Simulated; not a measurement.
## Quasiparticle gap of Ga2Se3 (alpha (ferroelectric) quintuple layer)

How far does one-shot GW move the HSE06 gap of Ga2Se3 (alpha (ferroelectric) quintuple layer)?

Method: HSE06, then G0W0 on it, plane waves, PAW, in the unnamed code.

### Step 1. Set-up

The cell holds 5 atoms: 3 Se and 2 Ga. Cell: a = 3.842 Å, b = 3.842 Å, c = 35.900 Å, α = 90.0°, β = 90.0°, γ = 120.0°. Vacuum lies along c.

Coordinates:

```cif
data_structure
_symmetry_space_group_name_H-M 'P 1'
_symmetry_Int_Tables_number 1
_cell_length_a 3.8424
_cell_length_b 3.8424
_cell_length_c 35.9000
_cell_angle_alpha 90.000
_cell_angle_beta 90.000
_cell_angle_gamma 120.000
_cell_volume 459.01
loop_
_atom_site_label
_atom_site_type_symbol
_atom_site_fract_x
_atom_site_fract_y
_atom_site_fract_z
_atom_site_occupancy
Se1 Se 0.00000 0.00000 0.58843 1
Ga2 Ga 0.33333 0.66667 0.55657 1
Se3 Se 0.33333 0.66667 0.49083 1
Ga4 Ga 0.66667 0.33333 0.44621 1
Se5 Se 0.00000 0.00000 0.41157 1
```

The structure was relaxed with PBE. The runs that relaxed it are not among those shown. The Coulomb interaction is cut off across the vacuum.

### Step 2. The starting point: HSE06

The screened hybrid is the usual rung above semilocal functionals: a quarter of exact exchange, cut off beyond a few ångström.

This step: DFT, HSE06, plane waves, PAW; PAW set soft_1.

File input.yaml:

```yaml
crystal:
  lattice:
    - [3.8423570834, 0.0, 0.0]
    - [-1.9211785417, 3.3275788446, 0.0]
    - [0.0, 0.0, 35.9]
  atoms:
    - { symbol: Se, position: [0.0, 0.0, 0.5884270315] }
    - { symbol: Ga, position: [0.3333333333, 0.6666666667, 0.556571838] }
    - { symbol: Se, position: [0.3333333333, 0.6666666667, 0.4908311595] }
    - { symbol: Ga, position: [0.6666666667, 0.3333333333, 0.4462090722] }
    - { symbol: Se, position: [0.0, 0.0, 0.4115729685] }
  periodic: [true, true, false]
kpoints:
  mp_grid: { grid: [3, 3, 1] }
  band_path:
    path:
      - [0.0, 0.0, 0.0]
      - [0.5, 0.0, 0.0]
      - [0.3333333333, 0.3333333333, 0.0]
      - [0.15, 0.0, 0.0]
    npoints: 1
hamiltonian:
  xc: hse06
  pseudopotentials: { kind: paw, paw: { folder: soft_1 } }
scf:
  occupations: { method: fixed }
  n_extra_bands: 5
  convergence: { dr2_threshold: 1.0e-10 }
output:
  eigenvalues: true
  write_density: true
  write_potential: true
  elf: true
  volumetric_format: npy
```

Command:

```
$ dft run input.yaml --threads 4 --pin off --max-ram 17510MiB --backend cpu --events-out ev --progress --plain --runs-dir out
```

Numbers of over 12 decimals in the logs are rounded to 6 here.

Log:

```text
scf.n_extra_bands = 5 over 37 filled bands (N_el = 74.0): the run solves 42 bands
exact exchange: scf.exx.singularity resolves to wigner_seitz, which cuts the screened interaction at the faces of the exchange supercell's Wigner-Seitz cell, so that each pair interacts once, at the shortest of its separations (the periodic images that this leaves out come, for a point-like exchange hole, to about 0.001 eV on a filled level). The cut falls within the interaction's reach, and what an exchange supercel [...]
Engine: dft, aarch64-unknown-linux-gnu
Pseudopotentials: kind: paw
Pseudopotential: Se, paw, valence charge 16, recommended cutoff 420 eV (normal), soft_1/Se.paw
Pseudopotential: Ga, paw, valence charge 13, recommended cutoff 420 eV (normal), soft_1/Ga.paw
Functional definition: HSE06
  parameter a = 0.25
  parameter omega = 0.11/bohr
  exchange = pbe_x - a*pbe_x_sr(omega) + a*exact_x_sr(omega)
  correlation = pbe_c
davidson cushion auto → on  (no smearing: the cushion is to keep the highest requested band from converging to the state above it; pin scf.eigensolver.cushion to override)
Crystal: 5 atoms, lattice volume = 459.008 Å³
Basis set: ecut = 420 eV, 8927 PW (Γ)
Bands: 42, of which v1, the nominal top of the filled ones, is band 37 counted from 1 (36 counted from 0)
Symmetry: 6 space group operations
Space group: P3m1 (ITA 156), of the structure as read, at distance tolerance 7.7e-5 Å
k-points: 3 of 9 (time reversal used)
Non-local potential: Se, projectors of the file, l = 0: 2, l = 1: 2, l = 2: 3, l = 3: 1
Non-local potential: Ga, projectors of the file, l = 0: 2, l = 1: 2, l = 2: 3, l = 3: 1
PAW form: soft (Blöchl's): semilocal exchange-correlation on the pseudo side does not see the compensation charge
PAW frozen core: Se, regenerated for the run's functional, and the local potential with it (the file was generated under x = pbe(κ = 0.804, μ = 0.219515), c = pbe(β = 0.066725))
PAW frozen core: Ga, regenerated for the run's functional, and the local potential with it (the file was generated under x = pbe(κ = 0.804, μ = 0.219515), c = pbe(β = 0.066725))
PAW one-centre angular grid: Se, 590 points (default); XC on 64 Gauss nodes
PAW one-centre angular grid: Ga, 590 points (default); XC on 64 Gauss nodes
Initial density: superposition of atomic densities (neutral atoms: chi_scale 0, normalization atom)
Initial wavefunctions: pseudopotential atomic-orbital guess
Functional: x = pbe(κ = 0.804, μ = 0.219515), c = pbe(β = 0.066725), warm-up for x = pbe(κ = 0.804, μ = 0.219515) + 0.25 (exact − pbe) at short range (hse, ω = 0.207870 Å⁻¹), c = pbe(β = 0.066725); HSE06 as pw.x's `hse` composes it (authors' and Libxc's form: `xc: wpbeh`)
iter 1 solved again at ethr=3.56e-3 eV; its pass at ethr=1.00e-1 eV (dr2=2.63e0 eV) is discarded
SCF iter   1: F=—  HF=-23975.819068 eV  |F-HF|=—  |Δ(HF+E_count)|=         —  Δρ=2.04e-2  dr2=2.50e0  ethr=3.56e-3  ⟨swp⟩=5.3  Hψ=687  notcnv=0
preconditioner: auto → none  [insulator: Δε(μ)=1.775 eV  Ē_g=12.780 eV  n_scr=64 (ndim 8)  ℏωp=11.5 eV  f_vac=0.722]
SCF iter   2: F=—  HF=-23977.453302 eV  |F-HF|=—  |Δ(HF+E_count)|=    1.63e0  Δρ=2.65e-2  dr2=1.23e2  ethr=3.38e-3  ⟨swp⟩=6.7  Hψ=347  notcnv=0  defer=4  recentre
SCF iter   3: F=—  HF=-23975.855466 eV  |F-HF|=—  |Δ(HF+E_count)|=    1.60e0  Δρ=1.78e-2  dr2=4.04e0  ethr=3.38e-3  ⟨swp⟩=4.7  Hψ=326  notcnv=0
SCF iter   4: F=—  HF=-23975.620131 eV  |F-HF|=—  |Δ(HF+E_count)|=   2.35e-1  Δρ=1.50e-2  dr2=2.43e0  ethr=3.38e-3  ⟨swp⟩=2.0  Hψ=279  notcnv=0
SCF iter   5: F=—  HF=-23975.428077 eV  |F-HF|=—  |Δ(HF+E_count)|=   1.92e-1  Δρ=1.11e-2  dr2=1.25e0  ethr=3.28e-3  ⟨swp⟩=2.0  Hψ=279  notcnv=0
SCF iter   6: F=—  HF=-23975.333626 eV  |F-HF|=—  |Δ(HF+E_count)|=   9.45e-2  Δρ=4.62e-3  dr2=3.49e-1  ethr=1.69e-3  ⟨swp⟩=3.7  Hψ=296  notcnv=0
SCF iter   7: F=—  HF=-23975.521384 eV  |F-HF|=—  |Δ(HF+E_count)|=   1.88e-1  Δρ=7.01e-3  dr2=6.73e0  ethr=4.72e-4  ⟨swp⟩=4.7  Hψ=315  notcnv=0  recentre
SCF iter   8: F=—  HF=-23975.391286 eV  |F-HF|=—  |Δ(HF+E_count)|=   1.30e-1  Δρ=2.52e-3  dr2=8.43e-1  ethr=4.72e-4  ⟨swp⟩=2.7  Hψ=282  notcnv=0
SCF iter   9: F=—  HF=-23975.373414 eV  |F-HF|=—  |Δ(HF+E_count)|=   1.79e-2  Δρ=2.23e-3  dr2=6.66e-1  ethr=4.72e-4  ⟨swp⟩=2.0  Hψ=279  notcnv=0
[...]
SCF 1 stopped early in 15 iterations: F = -23975.308294 eV  dr2 = 7.82e-5
  greatest PAW one-centre occupation: 1.000 electrons in one spin orbital (limit 2), on the Se atom at site 4 (counted from 0), in its partial waves of l = 2
Initial density: handed on by an earlier stage of this run
Initial wavefunctions: those handed on with the density
Functional: x = pbe(κ = 0.804, μ = 0.219515) + 0.25 (exact − pbe) at short range (hse, ω = 0.207870 Å⁻¹), c = pbe(β = 0.066725); HSE06 as pw.x's `hse` composes it (authors' and Libxc's form: `xc: wpbeh`)
Exchange kernel: α = 0.2500, screened, ω = 0.2079 Å⁻¹, Wigner–Seitz truncation, v(0) = 977.3095 eV·Å³, q-mesh 3×3×1, nearest image of the exchange supercell L = 11.53 Å, pair-density grid 18×18×150, without the augmentation charges, whose exchange is taken in its separable form by FFT convolution over the k-point mesh (sized by the pseudopotential files, 24×24×240 at the most), smooth part of the exact exchange by density-matrix convolution
Frozen-core exchange: fock
[...]
preconditioner: auto → none  [insulator: Δε(μ)=2.012 eV  Ē_g=15.570 eV  n_scr=64 (ndim 8)  ℏωp=11.5 eV  f_vac=0.728]
[...]
SCF 2 stopped early in 7 iterations: F = -23980.923840 eV  dr2 = 1.10e-5
  greatest PAW one-centre occupation: 1.000 electrons in one spin orbital (limit 2), on the Se atom at site 2 (counted from 0), in its partial waves of l = 2
hybrid outer 1: dexx = +2.963e-2 eV, tail = 2.43e-4 eV
Exchange kernel: α = 0.2500, screened, ω = 0.2079 Å⁻¹, Wigner–Seitz truncation, v(0) = 977.3095 eV·Å³, q-mesh 3×3×1, nearest image of the exchange supercell L = 11.53 Å, pair-density grid 18×18×150, without the augmentation charges, whose exchange is taken in its separable form by FFT convolution over the k-point mesh (sized by the pseudopotential files, 24×24×240 at the most), smooth part of the exact exchange by density-matrix convolution
Frozen-core exchange: fock
SCF iter   1: F=—  HF=-23980.923704 eV  |F-HF|=—  |Δ(HF+E_count)|=         —  Δρ=3.23e-5  dr2=7.38e-6  ethr=1.64e-6  ⟨swp⟩=4.3  Hψ=293  notcnv=0
preconditioner: auto → none  [insulator: Δε(μ)=1.957 eV  Ē_g=15.454 eV  n_scr=64 (ndim 8)  ℏωp=11.5 eV  f_vac=0.728]
SCF iter   2: F=—  HF=-23980.923712 eV  |F-HF|=—  |Δ(HF+E_count)|=   7.89e-6  Δρ=2.49e-5  dr2=2.94e-6  ethr=9.13e-9  ⟨swp⟩=5.0  Hψ=510  notcnv=0
SCF iter   3: F=—  HF=-23980.923711 eV  |F-HF|=—  |Δ(HF+E_count)|=   7.54e-7  Δρ=9.85e-6  dr2=3.36e-7  ethr=3.57e-9  ⟨swp⟩=3.0  Hψ=315  notcnv=0
SCF iter   4: F=—  HF=-23980.923712 eV  |F-HF|=—  |Δ(HF+E_count)|=   3.95e-7  Δρ=3.61e-6  dr2=3.80e-7  ethr=3.92e-10  ⟨swp⟩=5.7  Hψ=359  notcnv=0
SCF iter   5: F=—  HF=-23980.923712 eV  |F-HF|=—  |Δ(HF+E_count)|=   3.81e-9  Δρ=2.64e-6  dr2=3.01e-7  ethr=3.92e-10  ⟨swp⟩=4.3  Hψ=323  notcnv=0
iter 6 solved again at ethr=3.28e-11 eV; its pass at ethr=3.92e-10 eV (dr2=2.42e-8 eV) is discarded
SCF iter   6: F=—  HF=-23980.923712 eV  |F-HF|=—  |Δ(HF+E_count)|=   5.08e-8  Δρ=8.49e-7  dr2=2.88e-8  ethr=3.28e-11  ⟨swp⟩=3.3  Hψ=585  notcnv=0
SCF iter   7: F=—  HF=-23980.923712 eV  |F-HF|=—  |Δ(HF+E_count)|=   4.33e-9  Δρ=3.05e-7  dr2=1.30e-9  ethr=3.22e-11  ⟨swp⟩=3.7  Hψ=305  notcnv=0
SCF iter   8: F=—  HF=-23980.923712 eV  |F-HF|=—  |Δ(HF+E_count)|=   6.02e-9  Δρ=2.60e-7  dr2=1.61e-9  ethr=1.93e-12 (applied; sched 1.00e-12)  ⟨swp⟩=7.3  Hψ=441  notcnv=0
SCF iter   9: F=-23980.923712 eV  HF=-23980.923712 eV  |F-HF|=3.60e-10  |Δ(HF+E_count)|=  2.80e-10  Δρ=6.81e-8  dr2=4.94e-11  ethr=1.34e-12 (applied; sched 1.00e-12)  ⟨swp⟩=3.7  Hψ=313  notcnv=0
SCF 3 converged in 9 iterations: F = -23980.923712 eV  dr2 = 4.94e-11
hybrid outer 2: dexx = +4.069e-6 eV, tail = 1.43e-7 eV, Δε = 4.61e-3 eV (about 1.73e-4 eV left of the loop's levels)
NSCF: frozen V_eff on 4 k-points
WARN: The output density's exchange-correlation potential varies sharply where the density is thin. Do not read a vacuum level from v_tot or v_xc, or from such a field of the output density. On a cell that repeats whose density bears no net charge and no dipole along the vacuum's axis use v_es (v_loc + v_h of the components); under efield.dipole_correction with no amplitude use v_es + v_field, which holds any externa [...]
hybrid SCF converged: 2 outer / 16 inner (+15 warm-up), last move |dexx| = 4.07e-6 eV, tail = 1.43e-7 eV
Stability not checked: this state was not tested for a lower state beside it, because the functional holds exact exchange (a hybrid, or Hartree-Fock), whose exchange loop this test does not read (fock_operator; see scf.lower_state_search)
Free energy (F): -23980.923711 eV
Frozen-core exchange: fock
Harris-Foulkes:  -23980.923711 eV  (|F-HF|=3.60e-10)
Internal energy: -23980.923711 eV  (E = F + TS)
E sigma→0 (E₀):  -23980.923711 eV
Fermi energy:    -6.174173 eV
--- Per-component energies (eV) ---
  E_band       = -2453.174640
  E_kinetic    = 550.643978
  E_local      = -250102.664950  (includes V_loc(G=0)·N_el)
  E_nonlocal   = -1248.784856
  E_hartree    = 125169.693131
  E_xc         = -306.637865
  E_vxc        = -305.189988  (∫ρ·V_xc dr)
  E_exx        = -300.935819  (= α·E_x^exact, valence–valence)
  E_paw        = -10154.625812  (= ΣΔE_a)
  E_vpaw       = -1084.691407  (= ΣTr[D̂ρ^β])
  E_aug_tail   = -0.001585  (compensation charges beyond the density's cutoff)
  E_ewald      = 112415.378479
  E_core_change = -2.988412  (= ΣΔE_core)
  E_smearing   = -0.000000  (= −TS)
  E_closure    = -0.000000  (closes the sum)
  Σ components = -23980.923711   (vs F -23980.923711, Δ=1.82e-11)
--- Band table (eV) ---
  k-point 0: bands = [... 33 lower, -6.3955, -6.3955, -6.2475, -6.2475, -4.2176, -3.1709, -1.4319, -0.8914, ... 1 higher]
  k-point 1: bands = [... 33 lower, -8.0404, -7.9519, -7.0474, -6.1742, -3.7277, -3.0981, -1.8996, -0.3659, ... 1 higher]
  k-point 2: bands = [... 33 lower, -8.9071, -8.5608, -8.0205, -6.4714, -3.2002, -2.5791, -0.9137, -0.0206, ... 1 higher]
  the weakly bound empty levels are not read free of the cell's end (exact_exchange)
```

It took 90 s on 4 threads of Arm Neoverse V1, shared host; peak memory 3.1 GiB.

Numbers from this step:

| Property | Result |
| --- | --- |
| gap | 1.792 eV |
| valence top at | k = (0.150, 0.000, 0.000) |
| conduction bottom at | Γ |
| least direct gap | 2.030 eV |
| cell height | 35.90 Å |
| thickness between outer atoms | 6.349 Å |
| ionisation potential (top face) | 5.403 eV |
| electron affinity (top face) | 3.611 eV |
| exact-exchange fraction | 0.25 |

The gap is indirect, with the least direct gap 0.24 eV higher.

Valence density in the ca plane at fractional y = 0.667, with atoms of Ga and Se within 0.2 Å of it. It is the smooth field of the valence electrons, not physical close to the nuclei.

Ten steps, logarithmic in the rise over the least value, from '0' (0 e/Å³) to '9' (46 e/Å³), each cell a mean:
```
00000000000000000000111100000000000001100000
00000000000000000001111100000000000001100000
00000000000000000000111100000000000001100000
00000000000000000000000000011100000010000000
00000000000000000000000000122211012210000000
00000000000000000000000001257521136631000000
00000000000000000000000001279731148851000000
00000000000000000000000001246521136631000000
00000000000000000000000000122211011110000000
00000000000000000000000000011000000011000000
```
Columns run along c (16.0 Å, from fractional 0.21 to 0.65 of the cell), rows up along a (3.8 Å). Atoms in or near the plane, at fractional coordinates: Ga at (0.56, 0.33), Se at (0.49, 0.33).

Electrostatic potential energy in the ca plane at fractional y = 0.667, with atoms of Ga and Se within 0.2 Å of it. With pseudopotentials it is smooth inside the atoms' cores, unlike the true potential.

Values in eV, 6 rows by 16 columns, each cell a mean:
```
  1   1   1   1   1   0  -1  -7  -8  -5  -1  -2  -3  -7  -5  -1
  1   1   1   1   1   0  -1  -6  -7  -4  -2  -2  -4  -7  -4  -1
  1   1   1   1   1   0   0  -2  -3  -8 -14  -7 -12 -10  -3  -1
  1   1   1   1   1   0   0  -1  -2 -13  -7 -15  -2  -9  -3  -1
  1   1   1   1   1   0   0  -1  -2 -12 -11 -13  -5 -10  -3  -1
  1   1   1   1   1   0  -1  -3  -4  -6 -10  -4 -10  -8  -3  -1
```
Columns run along c (16.0 Å, from fractional 0.21 to 0.65 of the cell; values clipped at the 3rd and 97th percentile), rows up along a (3.8 Å). Atoms in or near the plane, at fractional coordinates: Ga at (0.56, 0.33), Se at (0.49, 0.33).

(Part 1 of 2 ends here.)

[Paths, hosts, dates, memory and timing lines, banners, echoed tables and standing remarks are left out of the program output.]

[Logs are printed without paths, hosts, clocks, repeated set-up lines and the standing remarks that a program may print on its own settings, such as how far it seeks lower states.]

[Runs of the session that timed out or met a known fault of the program may be left out.]

[Cells called generated may have been cut or substituted from an entry of the Crystallography Open Database or the Materials Project.]

[Hosts, paths, dates, database ids (printed as entryN), source tags and the programs' standing remarks are cut or masked in the printed files.]
